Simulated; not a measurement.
Computed results, one entry a study.

```json
{"subject": "Tl3Te, from a guessed structure to a relaxed one", "lattice_ang": [[-2.4597, 2.4597, 5.3277], [2.4597, -2.4597, 5.3277], [2.4597, 2.4597, -5.3277]], "atoms": [["Tl", 0.5, 0.5, 0.0], ["Tl", 0.25, 0.75, 0.5], ["Tl", 0.75, 0.25, 0.5], ["Te", 0.0, 0.0, 0.0]], "method": "DFT, r2SCAN, plane-wave PAW, files of the set soft_1, scalar-relativistic, no spin, cell and ions relaxed at zero pressure; PAW set soft_1 (and 1 further level or step)", "program": "unnamed code", "settings_of_one_run": "cutoff 500 eV, 8×8×8 k-mesh, Fermi-Dirac occupations, smearing width 0.05 eV, PAW set soft 1", "cost": "2 runs, 43 s in all on 4 threads of Arm Neoverse V2, shared host (the runs of this entry)", "notes": "Bands cross the Fermi level, so it is a metal or semimetal at this level. The electron count is odd, which forces that without spin polarisation or a larger cell. Spin-orbit coupling is left out, which can matter for elements this heavy.", "results": {"space_group_relaxed": "I4/mmm", "conventional_cell": "a = 4.919, b = 4.919, c = 10.655 Å; α = 90.0°, β = 90.0°, γ = 90.0°", "volume_per_atom": "32.23 Å³ (guess 29.55)"}}
```

[Logs are printed without paths, hosts, clocks, repeated set-up lines and the standing remarks that a program may print on its own settings, such as how far it seeks lower states.]

[Hosts, paths, dates, database ids (printed as entryN), source tags and the programs' standing remarks are cut or masked in the printed files.]
